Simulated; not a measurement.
# Simulated STM of Pd(110)-(1x2)-Sb surface alloy, part 3 of 3

What would an STM show on Pd(110)-(1x2)-Sb surface alloy at several biases?

Plane-wave DFT, PBE-D3(BJ), built-in PAW (the session's first sound run).

So far, work function, upper face (eV): step 2 (relaxation) 4.37; step 3 (band densities for the images) 4.38.

### Step 4. The same run with other settings

Level of this step: plane-wave DFT, PBE-D3(BJ), built-in PAW; Tersoff-Hamann images.

A run with a changed input: it repeats the earlier run that gave the images with kpoints.mp_grid.grid from [8, 22, 1] to [2, 6, 1]; its output block differs too.

input.yaml

```yaml
crystal:
  lattice:
    - [7.78, 0.0, 0.0]
    - [0.0, 2.7506453788, 0.0]
    - [0.0, 0.0, 22.8012907576]
  atoms:
    - { symbol: Pd, position: [0.0, 0.0, 0.3727859133] }
    - { symbol: Pd, position: [0.5, 0.0, 0.3727859133] }
    - { symbol: Pd, position: [0.25, 0.5, 0.4331036692] }
    - { symbol: Pd, position: [0.75, 0.5, 0.4331036692] }
    - { symbol: Pd, position: [0.0, 0.0, 0.493634832] }
    - { symbol: Pd, position: [0.5, 0.0, 0.493968162] }
    - { symbol: Pd, position: [0.2512425296, 0.5, 0.5585665238] }
    - { symbol: Pd, position: [0.7487574704, 0.5, 0.5585665238] }
    - { symbol: Pd, position: [0.0, 0.0, 0.6136238487] }
    - { symbol: Sb, position: [0.5, 0.0, 0.6156575063] }
kpoints:
  mp_grid: { grid: [2, 6, 1] }
hamiltonian:
  xc: pbe
  dispersion: d3bj
scf:
  occupations: { method: fermi_dirac, width: 0.05 }
  convergence: { dr2_threshold: 1.0e-09 }
  n_extra_bands: 22
efield:
  axis: 3
  dipole_correction: true
  ramp_position: 0.97
  ramp_width: 0.06
output:
  band_densities: [{ e_range: [-0.4, 0] }, { e_range: [0, 0.4] }]
  write_potential: true
  write_density: true
  volumetric_format: npy
```

On the command line:

```console
$ dft run input.yaml --threads 4 --pin off --max-ram 6144MiB --backend cpu --events-out ev --progress --plain --runs-dir out
```

Numbers of over 12 decimals in the logs are rounded to 6 here.

What it wrote:

```text
[...]
Crystal: 10 atoms, lattice volume = 487.948 Å³
Basis set: ecut = 420 eV, 9571 PW (Γ)
Bands: 111, of which v1, the nominal top of the filled ones, is band 89 counted from 1 (88 counted from 0)
Symmetry: 4 space group operations
[...]
k-points: 8 of 12
[...]
SCF iter   1: F=—  HF=-69242.003879 eV  |F-HF|=—  |Δ(HF+E_count)|=         —  Δρ=6.95e-3  dr2=8.58e-1  ethr=1.77e-3  p=0.064 e·Å  D=2.39e-2 V/Å  ΔV_dip=-0.54 eV  dr2_dipole=1.56e-1  V_vac-E_F(+/−)=4.14/4.68 eV  ⟨swp⟩=8.5  Hψ=4258  notcnv=0  defer=51
[...]
SCF iter  15: F=-69241.972619 eV  HF=-69241.972619 eV  |F-HF|=1.16e-10  |Δ(HF+E_count)|=   1.30e-9  Δρ=1.74e-7  dr2=2.91e-10  ethr=1.00e-12  p=0.046 e·Å  D=1.70e-2 V/Å  ΔV_dip=-0.39 eV  dr2_dipole=6.36e-12  V_vac-E_F(+/−)=4.46/4.84 eV  ⟨swp⟩=15.8  Hψ=3342  notcnv=0
SCF 1 converged in 15 iterations: F = -69241.972619 eV  dr2 = 2.91e-10
[...]
SCF converged after 15 iterations
Free energy (F): -69241.972619 eV
[...]
Internal energy: -69241.817314 eV  (E = F + TS)
E sigma→0 (E₀):  -69241.894966 eV
Entropy (-TS):   -0.155305 eV (-15.531 meV/atom)
Fermi energy:    2.872376 eV
Dipole field:    D = 0.017011 V/Å  (p = 0.045871 e·Å, saw-weighted, corrected)
Work function:   Φ+ = 4.4566 eV   Φ− = 4.8445 eV
[...]
--- Band table (eV; the first three rows and the last of 8) ---
  k-point 0: bands = [... 85 lower, 2.5189, 2.7065, 2.7384, 2.7710, 2.7805, 2.8151, 2.9722, 3.0532, ... 18 higher]
  k-point 1: bands = [... 85 lower, 2.3694, 2.4113, 2.5402, 2.7436, 2.8372, 3.0589, 3.8362, 3.8822, ... 18 higher]
  k-point 2: bands = [... 85 lower, 2.6282, 2.7406, 2.7913, 2.9418, 3.0011, 3.4355, 3.9100, 5.2611, ... 18 higher]
  k-point 7: bands = [... 85 lower, 2.9355, 2.9692, 3.0401, 4.4196, 4.7365, 5.3227, 5.5319, 6.2012, ... 18 higher]
--- Band densities, each state counted as filled ---
  window                                       electrons  max residual (eV)  cut levels
  e_range: [-0.4, 0]                            8.166667             4.9e-6           0
  e_range: [0, 0.4]                             3.166667             1.3e-5           0
```

Run time: 18 s. Hardware: 4 threads of Arm Neoverse V1, shared host; peak memory 1.4 GiB; 69 s of CPU time.

| quantity | this run | earlier run | difference |
| --- | --- | --- | --- |
| work function, upper face (eV) | 4.457 | 4.384 | 0.073 |
| work function, lower face (eV) | 4.844 | 4.828 | 0.016 |
| dipole along the normal (e·Å) | 0.04587 | 0.05252 | -0.0066 |
| decay constant at -0.4 V (Å⁻¹) | 1.150 | 1.147 | 0.0023 |
| corrugation at -0.4 V, setpoint from 3.5 Å (Å) | 0.4148 | 0.2721 | 0.14 |
| decay constant at +0.4 V (Å⁻¹) | 1.155 | 1.124 | 0.031 |
| corrugation at +0.4 V, setpoint from 3.5 Å (Å) | 1.315 | 0.1957 | 1.1 |

What moves beyond 0.01 in its unit (for the dipole 0.5 % and 5e-5 e·Å, for corrugations under 0.1 Å a tenth of their size): corrugation at +0.4 V, setpoint from 3.5 Å (+1.12 Å), dipole along the normal (-0.00665 e·Å), corrugation at -0.4 V, setpoint from 3.5 Å (+0.143 Å), work function, upper face (+0.0726 eV) and decay constant at +0.4 V (+0.0313 Å⁻¹), among others.

The change shows in the results, which are not taken further.

### Step 5. Varying the input

This step: plane-wave DFT, PBE-D3(BJ), built-in PAW; Tersoff-Hamann images, but for the change named below.

Another changed input: it repeats the earlier run that gave the images with kpoints.mp_grid.grid from [8, 22, 1] to [5, 15, 1] and magnetization to spin_polarized: true; its output block differs too.

input.yaml, the sections that differ from step 4:

```yaml
crystal:
  lattice:
    - [7.78, 0.0, 0.0]
    - [0.0, 2.7506453788, 0.0]
    - [0.0, 0.0, 22.8012907576]
  atoms:
    - { symbol: Pd, position: [0.0, 0.0, 0.3727859133], spin: 1.0 }
    - { symbol: Pd, position: [0.5, 0.0, 0.3727859133], spin: 3.0 }
    - { symbol: Pd, position: [0.25, 0.5, 0.4331036692], spin: 2.0 }
    - { symbol: Pd, position: [0.75, 0.5, 0.4331036692], spin: 1.0 }
    - { symbol: Pd, position: [0.0, 0.0, 0.493634832], spin: 1.0 }
    - { symbol: Pd, position: [0.5, 0.0, 0.493968162], spin: 3.0 }
    - { symbol: Pd, position: [0.2512425296, 0.5, 0.5585665238], spin: 2.0 }
    - { symbol: Pd, position: [0.7487574704, 0.5, 0.5585665238], spin: 1.0 }
    - { symbol: Pd, position: [0.0, 0.0, 0.6136238487], spin: 2.0 }
    - { symbol: Sb, position: [0.5, 0.0, 0.6156575063], spin: 1.0 }
kpoints:
  mp_grid: { grid: [5, 15, 1] }
magnetization:
  spin_polarized: true
# hamiltonian, scf, efield, output: as in step 4
```

What it wrote:

```text
Warning: the band count 111 (scf.n_extra_bands) hosts the net moment |M| = 17.0000 μB (N_el = 177) but caps the reachable moment at 2·n_bands − N_el = 45.0000 μB, below the 117 bands that the automatic rule leaves for it — a moment growing past the seed, or the majority channel's smearing tail, pins there with fewer empty majority states than that count leaves; raise or omit scf.n_extra_bands unless the cap is intended
[...]
Crystal: 10 atoms, lattice volume = 487.948 Å³
Basis set: ecut = 420 eV, 9571 PW (Γ)
Bands: 111, of which v1, the nominal top of the filled ones, is band 89 counted from 1 (88 counted from 0)
Symmetry: 2 space group operations
k-points: 24 of 75 (time reversal used)
[...]
Starting moments: Σ|m| = 17 μB on 10 of 10 sites
[...]
SCF iter   1: F=—  HF=-69248.556597 eV  |F-HF|=—  |Δ(HF+E_count)|=         —  Δρ=8.40e-2 (↑8.40e-2 ↓3.41e-2)  dr2=6.15e1  dr2_m=9.21e0  M=6.866 μB ∫|m|=7.173 μB  β_m=0.30  ethr=3.10e-3  p=-0.000 e·Å  D=-2.24e-7 V/Å  ΔV_dip=0.00 eV  dr2_dipole=2.08e0  V_vac-E_F(+/−)=2.55/2.55 eV  ⟨swp⟩=9.4  Hψ=26427  notcnv=0  defer=17
[...]
spin=Collinear: LDOS preconditioning applied to the charge; magnetization (m = ρ↑ − ρ↓) channel mixes plain (no charge-response kernel on spin).
SCF iter   2: F=—  HF=-69241.640857 eV  |F-HF|=—  |Δ(HF+E_count)|=    6.92e0  Δρ=5.18e-2 (↑5.18e-2 ↓3.05e-2)  dr2=1.62e1  dr2_m=6.34e0  M=5.455 μB ∫|m|=5.849 μB  β_m=0.30  ethr=3.10e-3  p=-0.009 e·Å  D=-3.45e-3 V/Å  ΔV_dip=0.08 eV  dr2_dipole=5.25e-1  V_vac-E_F(+/−)=3.10/3.02 eV  ⟨swp⟩=2.2  Hψ=10687  notcnv=0  defer=503  κ⁻¹=1.0e0(r=1)
[...]
SCF iter   7: F=—  HF=-69241.849671 eV  |F-HF|=—  |Δ(HF+E_count)|=   1.02e-1  Δρ=1.12e-2 (↑1.06e-2 ↓1.12e-2)  dr2=2.24e-2  dr2_m=5.31e-1  M=2.977 μB ∫|m|=3.379 μB  β_m=0.68  ethr=1.36e-4  p=0.047 e·Å  D=1.75e-2 V/Å  ΔV_dip=-0.40 eV  dr2_dipole=1.16e-4  V_vac-E_F(+/−)=4.34/4.74 eV  ⟨swp⟩=2.3  Hψ=6738  notcnv=0  defer=574
[...]
spin-set hold released at iteration 7 (site moments contracting): the magnetisation degrees of freedom join the quasi-Newton model from the next iteration; the mixer history was flushed
SCF iter   8: F=—  HF=-69241.941989 eV  |F-HF|=—  |Δ(HF+E_count)|=   9.23e-2  Δρ=5.47e-3 (↑4.52e-3 ↓5.47e-3)  dr2=5.21e-2  dr2_m=1.09e-1  M=2.718 μB ∫|m|=3.072 μB  β_m=0.44  ethr=1.26e-5  p=0.047 e·Å  D=1.74e-2 V/Å  ΔV_dip=-0.40 eV  dr2_dipole=1.24e-3  V_vac-E_F(+/−)=4.37/4.76 eV  ⟨swp⟩=2.1  Hψ=8300  notcnv=0  defer=574
density mixer auto → msr1: a metal under ldos (density of states about μ 2.17 of a free-electron gas's, 74 screened modes)
SCF iter   9: F=—  HF=-69241.993187 eV  |F-HF|=—  |Δ(HF+E_count)|=   5.12e-2  Δρ=1.63e-3 (↑1.36e-3 ↓1.63e-3)  dr2=6.44e-2  dr2_m=5.57e-3  M=2.351 μB ∫|m|=2.635 μB  β_m=0.72  ethr=1.26e-5  p=0.048 e·Å  D=1.77e-2 V/Å  ΔV_dip=-0.40 eV  dr2_dipole=1.94e-3  V_vac-E_F(+/−)=4.38/4.79 eV  ⟨swp⟩=2.0  Hψ=7003  notcnv=0  defer=574
[...]
SCF iter  27: F=-69242.033070 eV  HF=-69242.033070 eV  |F-HF|=1.16e-10  |Δ(HF+E_count)|=  9.90e-10  Δρ=2.09e-7 (↑1.68e-7 ↓2.09e-7)  dr2=7.69e-10  dr2_m=9.09e-11  M=0.928 μB ∫|m|=0.997 μB  ethr=1.00e-12  p=0.052 e·Å  D=1.94e-2 V/Å  ΔV_dip=-0.44 eV  dr2_dipole=4.82e-12  V_vac-E_F(+/−)=4.38/4.83 eV  ⟨swp⟩=15.6  Hψ=21800  notcnv=0
SCF 1 converged in 27 iterations: F = -69242.033070 eV  dr2 = 7.69e-10
[...]
SCF converged after 27 iterations
Magnetization: 0.9282 μB (88.9641 up, 88.0359 down)
Absolute magnetization: 0.9969 μB (∫|ρ↑−ρ↓|, with the PAW one-centre terms)
[...]
Per-site moments (μB) at R_I (Å): [(0.161199, 1.134641), (0.159715, 1.134641), (0.153649, 1.134641), (0.153654, 1.134641), (0.107962, 1.128561), (0.083824, 1.134641), (0.033055, 1.113613), (0.033055, 1.113613), (0.055237, 1.113613), (-0.00112959, 1.116921)]
Free energy (F): -69242.033070 eV
[...]
Internal energy: -69241.882828 eV  (E = F + TS)
E sigma→0 (E₀):  -69241.957949 eV
Entropy (-TS):   -0.150241 eV (-15.024 meV/atom)
Fermi energy:    2.911283 eV
Dipole field:    D = 0.019423 V/Å  (p = 0.052376 e·Å, saw-weighted, corrected)
Work function:   Φ+ = 4.3832 eV   Φ− = 4.8261 eV
[...]
--- Band table (eV; the first three rows and the last of 48) ---
  k-point 0 ↑: bands = [... 85 lower, 2.5139, 2.7047, 2.7169, 2.7579, 2.7686, 2.7914, 2.9562, 3.0339, ... 18 higher]
  k-point 1 ↑: bands = [... 85 lower, 2.3728, 2.5414, 2.5778, 2.6852, 2.7853, 2.8950, 3.1639, 3.1721, ... 18 higher]
  k-point 2 ↑: bands = [... 85 lower, 2.3312, 2.3913, 2.5385, 2.6811, 2.7421, 2.9885, 3.6149, 3.6203, ... 18 higher]
  k-point 23 ↓: bands = [... 85 lower, 3.0016, 3.0275, 3.0866, 4.1861, 4.5117, 5.2338, 5.4316, 6.0134, ... 18 higher]
--- Band densities, each state counted as filled ---
  window                                       electrons  max residual (eV)  cut levels
  e_range: [-0.4, 0]                 4.266667 + 4.213333             3.9e-6           0
  e_range: [0, 0.4]                  1.333333 + 2.133333             1.5e-5           0
```

It took 3.6 min on 4 threads; peak memory 3.2 GiB; 14 min of CPU time.

| quantity | this run | earlier run | difference |
| --- | --- | --- | --- |
| work function, upper face (eV) | 4.383 | 4.384 | -7.5e-4 |
| work function, lower face (eV) | 4.826 | 4.828 | -0.0020 |
| dipole along the normal (e·Å) | 0.05238 | 0.05252 | -1.4e-4 |
| total moment (μB) | 0.9282 | 0 | 0.93 |
| decay constant at -0.4 V (Å⁻¹) | 1.155 | 1.147 | 0.0078 |
| corrugation at -0.4 V, setpoint from 3.5 Å (Å) | 0.2672 | 0.2721 | -0.0050 |
| decay constant at +0.4 V (Å⁻¹) | 1.100 | 1.124 | -0.023 |
| corrugation at +0.4 V, setpoint from 3.5 Å (Å) | 0.1995 | 0.1957 | 0.0038 |

What moves beyond 0.01 in its unit (for the dipole 0.5 % and 5e-5 e·Å, for corrugations under 0.1 Å a tenth of their size): total moment (+0.928 μB) and decay constant at +0.4 V (-0.0234 Å⁻¹).

The change shows in the results, which are not taken further.

### Step 6. What came out

```json
{
  "work function": "4.38 eV",
  "filled states, sample bias -0.05 V, setpoint the mean density at 3.5 Å": "corrugation 0.32 Å, highest over Pd",
  "filled states, sample bias -0.4 V, setpoint the mean density at 3.5 Å": "corrugation 0.27 Å, highest over Sb",
  "filled states, sample bias -1.2 V, setpoint the mean density at 3.5 Å": "corrugation 0.40 Å, highest over Sb",
  "empty states, sample bias +0.05 V, setpoint the mean density at 3.5 Å": "corrugation 0.35 Å, highest over Sb",
  "empty states, sample bias +0.4 V, setpoint the mean density at 3.5 Å": "corrugation 0.20 Å, highest over Sb",
  "empty states, sample bias +1.2 V, setpoint the mean density at 3.5 Å": "corrugation 0.37 Å, highest over Sb"
}
```

What this shows: The bright spots lie over Pd or, by bias and height, over Sb in the filled states and over Sb in the empty states, with corrugations from 0.20 to 0.40 Å. Between 3 and 5 Å the density falls as exp(−2κz) with κ from 1.06 to 1.22 Å⁻¹, so the current drops by a factor of 8.3 to 11 per ångström. Windows of 0.1 eV or less hold few states of the mesh, so their images are sensitive to sampling. The Tersoff-Hamann model takes an s-wave tip and leaves out forces between tip and sample. The in-plane cell was held at the value typed in, not relaxed. Spin-orbit coupling is left out, which matters for the bands of elements this heavy.

[Logs are printed without paths, hosts, clocks, repeated set-up lines and the standing remarks that a program may print on its own settings, such as how far it seeks lower states.]

[Hosts, paths, dates, database ids (printed as entryN), source tags and the programs' standing remarks are cut or masked in the printed files.]
